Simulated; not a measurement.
# Br on Au(111): change of the work function, part 2 of 4

Wanted: Δφ(θ) for Br/Au(111), starting from the fcc site.

Plane-wave DFT, PBE, built-in PAW.

So far, work function, upper face (eV): step 2 (the clean slab) 5.16.

**3. Adsorbate added, k-mesh 4×4×1, coverage 0.111 ML**

System of this step: Br/Au(111). The cell holds 37 atoms: 36 Au and 1 Br. Its edges and angles: a = 8.655 Å, b = 8.655 Å, c = 27.336 Å, α = 90.0°, β = 90.0°, γ = 60.0°. Vacuum lies along c.

The clean slab as it ended is repeated in the plane and the adsorbate is set on one face; the cell's size fixes the coverage, and the k-mesh shrinks with it to keep the sampling density about even. Adsorbate and upper layers relax, since the dipole depends on the height.

The input, input.yaml:

```yaml
crystal:
  lattice:
    - [8.6549870016, 0.0, 0.0]
    - [4.3274935008, 7.4954386128, 0.0]
    - [0.0, 0.0, 27.3361819928]
  atoms:
    - { symbol: Au, position: [0.0, 0.0, 0.3292339802] }
    - { symbol: Au, position: [0.1111111111, 0.1111111111, 0.4154050884] }
    - { symbol: Au, position: [0.2222222222, 0.2222222222, 0.504554539] }
    - { symbol: Au, position: [0.0, 0.0, 0.5959899402] }
    - { symbol: Au, position: [0.0, 0.3333333333, 0.3292339802] }
    - { symbol: Au, position: [0.1111111111, 0.4444444444, 0.4154050884] }
    - { symbol: Au, position: [0.2222222222, 0.5555555556, 0.504554539] }
    - { symbol: Au, position: [0.0, 0.3333333333, 0.5959899402] }
    - { symbol: Au, position: [0.0, 0.6666666667, 0.3292339802] }
    - { symbol: Au, position: [0.1111111111, 0.7777777778, 0.4154050884] }
    - { symbol: Au, position: [0.2222222222, 0.8888888889, 0.504554539] }
    - { symbol: Au, position: [0.0, 0.6666666667, 0.5959899402] }
    - { symbol: Au, position: [0.3333333333, 0.0, 0.3292339802] }
    - { symbol: Au, position: [0.4444444444, 0.1111111111, 0.4154050884] }
    - { symbol: Au, position: [0.5555555556, 0.2222222222, 0.504554539] }
    - { symbol: Au, position: [0.3333333333, 0.0, 0.5959899402] }
    - { symbol: Au, position: [0.3333333333, 0.3333333333, 0.3292339802] }
    - { symbol: Au, position: [0.4444444444, 0.4444444444, 0.4154050884] }
    - { symbol: Au, position: [0.5555555556, 0.5555555556, 0.504554539] }
    - { symbol: Au, position: [0.3333333333, 0.3333333333, 0.5959899402] }
    - { symbol: Au, position: [0.3333333333, 0.6666666667, 0.3292339802] }
    - { symbol: Au, position: [0.4444444444, 0.7777777778, 0.4154050884] }
    - { symbol: Au, position: [0.5555555556, 0.8888888889, 0.504554539] }
    - { symbol: Au, position: [0.3333333333, 0.6666666667, 0.5959899402] }
    - { symbol: Au, position: [0.6666666667, 0.0, 0.3292339802] }
    - { symbol: Au, position: [0.7777777778, 0.1111111111, 0.4154050884] }
    - { symbol: Au, position: [0.8888888889, 0.2222222222, 0.504554539] }
    - { symbol: Au, position: [0.6666666667, 0.0, 0.5959899402] }
    - { symbol: Au, position: [0.6666666667, 0.3333333333, 0.3292339802] }
    - { symbol: Au, position: [0.7777777778, 0.4444444444, 0.4154050884] }
    - { symbol: Au, position: [0.8888888889, 0.5555555556, 0.504554539] }
    - { symbol: Au, position: [0.6666666667, 0.3333333333, 0.5959899402] }
    - { symbol: Au, position: [0.6666666667, 0.6666666667, 0.3292339802] }
    - { symbol: Au, position: [0.7777777778, 0.7777777778, 0.4154050884] }
    - { symbol: Au, position: [0.8888888889, 0.8888888889, 0.504554539] }
    - { symbol: Au, position: [0.6666666667, 0.6666666667, 0.5959899402] }
    - { symbol: Br, position: [0.1111111111, 0.1111111111, 0.6707660198] }
kpoints:
  mp_grid: { grid: [4, 4, 1] }
hamiltonian:
  xc: pbe
scf:
  occupations: { method: fermi_dirac, width: 0.1 }
  convergence: { dr2_threshold: 1.0e-08 }
efield:
  axis: 3
  dipole_correction: true
  ramp_position: 0.97
  ramp_width: 0.06
relax:
  f_tol: 0.02
  max_steps: 60
  constraints:
    - { sites: [0, 1, 4, 5, 8, 9, 12, 13, 16, 17, 20, 21, 24, 25, 28, 29, 32, 33] }
output:
  write_potential: true
  write_density: true
  volumetric_format: npy
```

Launch:

```
$ dft run input.yaml --threads 4 --pin off --max-ram 16384MiB --backend cpu --events-out ev --progress --plain --runs-dir out
```

Numbers of over 12 decimals in the logs are rounded to 6 here.

Log:

```text
[...]
Crystal: 37 atoms, lattice volume = 1773.378 Å³
Basis set: ecut = 420 eV, 34621 PW (Γ), exchange–correlation on 120×120×384 points (8 copies of the dense FFT grid, shifted against one another)
Bands: 415, of which v1, the nominal top of the filled ones, is band 346 counted from 1 (345 counted from 0)
Symmetry: 6 space group operations
[...]
k-points: 4 of 16 (time reversal used)
[...]
SCF iter   1: F=—  HF=-476153.780764 eV  |F-HF|=—  |Δ(HF+E_count)|=         —  Δρ=2.38e-3  dr2=1.61e0  ethr=1.77e-3  p=-0.060 e·Å  D=-6.14e-3 V/Å  ΔV_dip=0.17 eV  dr2_dipole=1.34e-1  V_vac-E_F(+/−)=4.78/4.61 eV  ⟨swp⟩=6.8  Hψ=6701  notcnv=0  defer=160
[...]
SCF iter  10: F=-476153.750984 eV  HF=-476153.750984 eV  |F-HF|=2.33e-8  |Δ(HF+E_count)|=   7.35e-8  Δρ=2.63e-7  dr2=2.52e-9  ethr=1.45e-12  p=-0.001 e·Å  D=-1.06e-4 V/Å  ΔV_dip=0.00 eV  dr2_dipole=1.05e-12  V_vac-E_F(+/−)=5.12/5.12 eV  ⟨swp⟩=10.0  Hψ=10617  notcnv=0
SCF 1 converged in 10 iterations: F = -476153.750984 eV  dr2 = 2.52e-9
[...]
relax step   1: F+E_penalty+E_count = -476153.75098442 eV  Δ(F+E_penalty+E_count) = +0.000e0 eV  max|allowed force component| = 1.540e0 eV/Å  Δτ_max = 0.0000 Å  (10 SCF iters, accepted)
[...]
SCF iter   9: F=-476153.887511 eV  HF=-476153.887511 eV  |F-HF|=2.08e-8  |Δ(HF+E_count)|=   2.56e-8  Δρ=3.28e-7  dr2=2.20e-9  ethr=1.45e-12  p=-0.104 e·Å  D=-1.06e-2 V/Å  ΔV_dip=0.29 eV  dr2_dipole=3.21e-10  V_vac-E_F(+/−)=5.41/5.12 eV  ⟨swp⟩=10.0  Hψ=11001  notcnv=0
SCF 2 converged in 9 iterations: F = -476153.887511 eV  dr2 = 2.20e-9
relax step   2: F+E_penalty+E_count = -476153.88751084 eV  Δ(F+E_penalty+E_count) = -1.365e-1 eV  max|allowed force component| = 5.433e-1 eV/Å  Δτ_max = 0.1757 Å  (9 SCF iters, accepted)
SCF iter   1: F=—  HF=-476153.985325 eV  |F-HF|=—  |Δ(HF+E_count)|=         —  Δρ=1.15e-3  dr2=2.78e-2  ethr=1.29e-4  p=-0.104 e·Å  D=-1.06e-2 V/Å  ΔV_dip=0.29 eV  dr2_dipole=1.94e-3  V_vac-E_F(+/−)=5.41/5.12 eV  ⟨swp⟩=6.0  Hψ=5992  notcnv=0  defer=159
[...]
SCF iter   9: F=-476153.979953 eV  HF=-476153.979953 eV  |F-HF|=1.14e-8  |Δ(HF+E_count)|=   5.02e-8  Δρ=1.45e-7  dr2=1.22e-9  ethr=1.45e-12  p=-0.091 e·Å  D=-9.25e-3 V/Å  ΔV_dip=0.25 eV  dr2_dipole=1.44e-11  V_vac-E_F(+/−)=5.37/5.12 eV  ⟨swp⟩=9.0  Hψ=9983  notcnv=0
SCF 3 converged in 9 iterations: F = -476153.979953 eV  dr2 = 1.22e-9
relax step   3: F+E_penalty+E_count = -476153.97995276 eV  Δ(F+E_penalty+E_count) = -9.244e-2 eV  max|allowed force component| = 4.902e-2 eV/Å  Δτ_max = 0.0584 Å  (9 SCF iters, accepted)
[...]
relax step   4: F+E_penalty+E_count = -476153.98113520 eV  Δ(F+E_penalty+E_count) = -1.182e-3 eV  max|allowed force component| = 3.013e-2 eV/Å  Δτ_max = 0.0078 Å  (6 SCF iters, accepted)
SCF iter   1: F=—  HF=-476153.981359 eV  |F-HF|=—  |Δ(HF+E_count)|=         —  Δρ=7.82e-5  dr2=5.80e-4  ethr=9.75e-8  p=-0.092 e·Å  D=-9.43e-3 V/Å  ΔV_dip=0.26 eV  dr2_dipole=1.80e-4  V_vac-E_F(+/−)=5.38/5.12 eV  ⟨swp⟩=6.0  Hψ=5936  notcnv=0  defer=187
[...]
SCF iter   6: F=-476153.981292 eV  HF=-476153.981292 eV  |F-HF|=1.32e-8  |Δ(HF+E_count)|=   3.60e-8  Δρ=2.81e-7  dr2=3.20e-9  ethr=1.45e-12  p=-0.096 e·Å  D=-9.81e-3 V/Å  ΔV_dip=0.27 eV  dr2_dipole=8.87e-10  V_vac-E_F(+/−)=5.39/5.12 eV  ⟨swp⟩=9.0  Hψ=10667  notcnv=0
SCF 5 converged in 6 iterations: F = -476153.981292 eV  dr2 = 3.20e-9
relax step   5: F+E_penalty+E_count = -476153.98129222 eV  Δ(F+E_penalty+E_count) = -1.570e-4 eV  max|allowed force component| = 1.435e-3 eV/Å  Δτ_max = 0.0078 Å  (6 SCF iters, accepted)
NSCF: frozen V_eff on 4 k-points
[...]
WARN: The output density's exchange-correlation potential varies sharply where the density is thin. Do not read a vacuum level from v_tot or v_xc, or from such a field of the output density. On a cell that repeats whose density bears no net charge and no dipole along the vacuum's axis use v_es (v_loc + v_h of the components); under efield.dipole_correction with no amplitude use v_es + v_field, which holds any externa [...]
SCF converged after 6 iterations
Free energy (F): -476153.981292 eV
[...]
Internal energy: -476153.487565 eV  (E = F + TS)
E sigma→0 (E₀):  -476153.734428 eV
Entropy (-TS):   -0.493728 eV (-13.344 meV/atom)
Fermi energy:    3.834892 eV
Dipole field:    D = -0.009795 V/Å  (p = -0.095999 e·Å, saw-weighted, corrected)
Work function:   Φ+ = 5.3894 eV   Φ− = 5.1216 eV
[...]
--- Forces (eV/Å), atoms counted from 1 ---
  atom   1  Au    -0.01467792    -0.00847430    -0.49735489
  atom   2  Au     0.00000000     0.00000000     0.48102775
  atom   3  Au     0.00049405     0.00028524    -0.00068093
  atom   4  Au     0.00050148     0.00028953    -0.00070743
  atom   5  Au     0.00000000     0.01694860    -0.49735489
  atom   6  Au    -0.01193918    -0.02516694     0.45400537
  atom   7  Au     0.00020061    -0.00011582    -0.00006239
  atom   8  Au     0.00000000    -0.00057906    -0.00070743
  atom   9  Au     0.00084404    -0.00048731    -0.44928618
  atom  10  Au     0.01582561     0.02292311     0.45400537
  atom  11  Au    -0.00000000    -0.00057048    -0.00068093
  atom  12  Au     0.00015386    -0.00008883    -0.00049596
  atom  13  Au     0.01467792    -0.00847430    -0.49735489
  atom  14  Au    -0.02776480     0.00224383     0.45400537
  atom  15  Au     0.00000000     0.00023164    -0.00006239
  atom  16  Au    -0.00050148     0.00028953    -0.00070743
  atom  17  Au     0.00125064     0.00072206    -0.47411792
  atom  18  Au     0.00000000     0.00000000     0.43019858
  atom  19  Au    -0.00020061    -0.00011582    -0.00006239
  atom  20  Au     0.00053949     0.00031147     0.00023756
  atom  21  Au    -0.00000000    -0.00144411    -0.47411792
  atom  22  Au    -0.01582561     0.02292311     0.45400537
  atom  23  Au    -0.00059010     0.00034069     0.00037798
  atom  24  Au     0.00000000    -0.00062295     0.00023756
  atom  25  Au    -0.00000000     0.00097462    -0.44928618
  atom  26  Au     0.02776480     0.00224383     0.45400537
  atom  27  Au    -0.00049405     0.00028524    -0.00068093
  atom  28  Au    -0.00000000     0.00017766    -0.00049596
  atom  29  Au    -0.00125064     0.00072206    -0.47411792
  atom  30  Au     0.01193918    -0.02516694     0.45400537
  atom  31  Au    -0.00000000    -0.00068139     0.00037798
  atom  32  Au    -0.00053949     0.00031147     0.00023756
  atom  33  Au    -0.00084404    -0.00048731    -0.44928618
  atom  34  Au     0.00000000     0.00000000     0.62961533
  atom  35  Au     0.00059010     0.00034069     0.00037798
  atom  36  Au    -0.00015386    -0.00008883    -0.00049596
  atom  37  Br     0.00000000     0.00000000     0.00143456
  max |Σ_I F_I| component: 3.80e-5 eV/Å
--- Band table (eV) ---
  k-point 0: bands = [... 342 lower, 2.1022, 2.7468, 3.0533, 3.0533, 3.0596, 3.3524, 3.3524, 3.5740, ... 65 higher]
  k-point 1: bands = [... 342 lower, 2.7552, 2.9116, 2.9660, 3.0475, 3.4732, 4.0091, 4.0745, 4.3552, ... 65 higher]
  k-point 2: bands = [... 342 lower, 3.8036, 3.8154, 3.8158, 3.8391, 3.9601, 4.3515, 4.3968, 4.4151, ... 65 higher]
  k-point 3: bands = [... 342 lower, 3.8179, 3.8216, 3.8274, 3.9989, 4.0396, 4.1807, 4.2581, 4.3861, ... 65 higher]
--- Relaxed structure (5 steps of the walk, 5 accepted, 0 SCFs on fresh bases) ---
  F+E_penalty+E_count = -476153.98129222 eV   max|allowed force component| = 1.435e-3 eV/Å
  atoms:
    - { symbol: Au, position: [1.1111113280699718e-11, 1.111111328069972e-11, 0.3292339802] }
    - { symbol: Au, position: [0.111111, 0.111111, 0.4154050884] }
    - { symbol: Au, position: [0.221762, 0.221762, 0.505198] }
    - { symbol: Au, position: [-0.00414648, -0.00414648, 0.595724] }
    - { symbol: Au, position: [1.1111084274872951e-11, 0.333333, 0.3292339802] }
    - { symbol: Au, position: [0.111111, 0.444444, 0.4154050884] }
    - { symbol: Au, position: [0.221595, 0.555869, 0.503828] }
    - { symbol: Au, position: [-0.00414648, 0.341626, 0.595724] }
    - { symbol: Au, position: [-2.2222224060897133e-11, 0.666667, 0.3292339802] }
    - { symbol: Au, position: [0.111111, 0.777778, 0.4154050884] }
    - { symbol: Au, position: [0.221762, 0.889810, 0.505198] }
    - { symbol: Au, position: [0.00024488, 0.666544, 0.595865] }
    - { symbol: Au, position: [0.333333, 1.111111328069972e-11, 0.3292339802] }
    - { symbol: Au, position: [0.444444, 0.111111, 0.4154050884] }
    - { symbol: Au, position: [0.555869, 0.221595, 0.503828] }
    - { symbol: Au, position: [0.341626, -0.00414648, 0.595724] }
    - { symbol: Au, position: [0.333333, 0.333333, 0.3292339802] }
    - { symbol: Au, position: [0.444444, 0.444444, 0.4154050884] }
    - { symbol: Au, position: [0.555869, 0.555869, 0.503828] }
    - { symbol: Au, position: [0.334787, 0.334787, 0.594445] }
    - { symbol: Au, position: [0.333333, 0.666667, 0.3292339802] }
    - { symbol: Au, position: [0.444444, 0.777778, 0.4154050884] }
    - { symbol: Au, position: [0.554318, 0.889508, 0.505013] }
    - { symbol: Au, position: [0.334787, 0.663760, 0.594445] }
    - { symbol: Au, position: [0.666667, -2.2222204306928896e-11, 0.3292339802] }
    - { symbol: Au, position: [0.777778, 0.111111, 0.4154050884] }
    - { symbol: Au, position: [0.889810, 0.221762, 0.505198] }
    - { symbol: Au, position: [0.666544, 0.00024488, 0.595865] }
    - { symbol: Au, position: [0.666667, 0.333333, 0.3292339802] }
    - { symbol: Au, position: [0.777778, 0.444444, 0.4154050884] }
    - { symbol: Au, position: [0.889508, 0.554318, 0.505013] }
    - { symbol: Au, position: [0.663760, 0.334787, 0.594445] }
    - { symbol: Au, position: [0.666667, 0.666667, 0.3292339802] }
    - { symbol: Au, position: [0.777778, 0.777778, 0.4154050884] }
    - { symbol: Au, position: [0.889508, 0.889508, 0.505013] }
    - { symbol: Au, position: [0.666544, 0.666544, 0.595865] }
    - { symbol: Br, position: [0.111111, 0.111111, 0.677093] }
```

Elapsed: 14 min, on 4 threads of Arm Neoverse V1, shared host; peak memory 12 GiB.

This run has no spin polarisation although its electron count is odd.

Relaxation path:

```csv
step,energy less that of the first step (eV),largest force component (eV/Å)
1,0.0000,1.5396
2,-0.1365,0.5433
3,-0.2290,0.0490
4,-0.2302,0.0301
5,-0.2303,0.0014
```

Forces are held to the 6 operations that the run works with; a distortion that breaks them can't arise in this run.

The atoms that moved most (Å):

```csv
atom,dx,dy,dz,length
Br37,0.000,0.000,0.173,0.173
Au8,0.000,0.062,-0.007,0.063
Au4,-0.054,-0.031,-0.007,0.063
Au16,0.054,-0.031,-0.007,0.063
Au32,-0.019,0.011,-0.042,0.048
Au24,0.000,-0.022,-0.042,0.048
Au20,0.019,0.011,-0.042,0.048
Au7,-0.004,0.002,-0.020,0.020
```

The relaxed structure:

```
Au Br
1.0
     8.65499    0.00000    0.00000
     4.32749    7.49544    0.00000
     0.00000    0.00000   27.33618
Au Br
36 1
Direct
  0.00000 0.00000 0.32923
  0.11111 0.11111 0.41541
  0.22176 0.22176 0.50520
  0.99585 0.99585 0.59572
  0.00000 0.33333 0.32923
  0.11111 0.44444 0.41541
  0.22160 0.55587 0.50383
  0.99585 0.34163 0.59572
  0.00000 0.66667 0.32923
  0.11111 0.77778 0.41541
  0.22176 0.88981 0.50520
  0.00024 0.66654 0.59586
  0.33333 0.00000 0.32923
  0.44444 0.11111 0.41541
  0.55587 0.22160 0.50383
  0.34163 0.99585 0.59572
  0.33333 0.33333 0.32923
  0.44444 0.44444 0.41541
  0.55587 0.55587 0.50383
  0.33479 0.33479 0.59445
  0.33333 0.66667 0.32923
  0.44444 0.77778 0.41541
  0.55432 0.88951 0.50501
  0.33479 0.66376 0.59445
  0.66667 0.00000 0.32923
  0.77778 0.11111 0.41541
  0.88981 0.22176 0.50520
  0.66654 0.00024 0.59586
  0.66667 0.33333 0.32923
  0.77778 0.44444 0.41541
  0.88951 0.55432 0.50501
  0.66376 0.33479 0.59445
  0.66667 0.66667 0.32923
  0.77778 0.77778 0.41541
  0.88951 0.88951 0.50501
  0.66654 0.66654 0.59586
  0.11111 0.11111 0.67709
```

Numbers from this step:

```
energy at zero smearing        : -476153.7344 eV
work function, upper face      : 5.389 eV
work function, lower face      : 5.122 eV
dipole along the normal        : -0.09600 e·Å
step between the vacuum levels : 0.2678 eV
```

Running mean over 2.356 Å of the planar mean; the ramp of the sawtooth is left out. Table of electron's electrostatic potential energy less the Fermi level by z:

```csv
z (Å),electron's electrostatic potential energy less the Fermi level (eV)
3.5,5.12
4.0,5.12
4.5,5.12
5.0,5.12
5.5,5.11
6.0,5.06
6.5,4.87
7.0,4.05
7.5,1.08
8.0,-3.45
8.5,-7.06
9.0,-8.29
9.5,-8.55
10.0,-8.65
10.5,-8.69
11.0,-8.72
11.5,-8.65
12.0,-8.26
12.5,-7.97
13.0,-8.10
13.5,-8.50
14.0,-8.49
14.5,-7.89
15.0,-7.50
15.5,-7.71
16.0,-8.21
16.5,-7.97
17.0,-6.01
17.5,-2.17
18.0,1.58
18.5,3.38
19.0,3.90
19.5,4.41
20.0,4.98
20.5,5.30
21.0,5.37
21.5,5.39
22.0,5.39
22.5,5.39
23.0,5.39
23.5,5.39
24.0,5.39
```

The relaxation took 5 steps and lowered the energy by 0.23 eV; the largest force on the free atoms ends at 0.0014 eV/Å.

The covered face has 5.39 eV, +0.23 eV against the clean one; the bare back face has moved by +0.03 eV, a measure of how thin the slab is.

[end of part 2 of 4]

[Logs are printed without paths, hosts, clocks, repeated set-up lines and the standing remarks that a program may print on its own settings, such as how far it seeks lower states.]

[Hosts, paths, dates, database ids (printed as entryN), source tags and the programs' standing remarks are cut or masked in the printed files.]

[Maps of the electrostatic potential energy from the program leave out the sawtooth potential of an applied field or a dipole correction, so their vacuum need not be flat; planar profiles and work functions include it.]
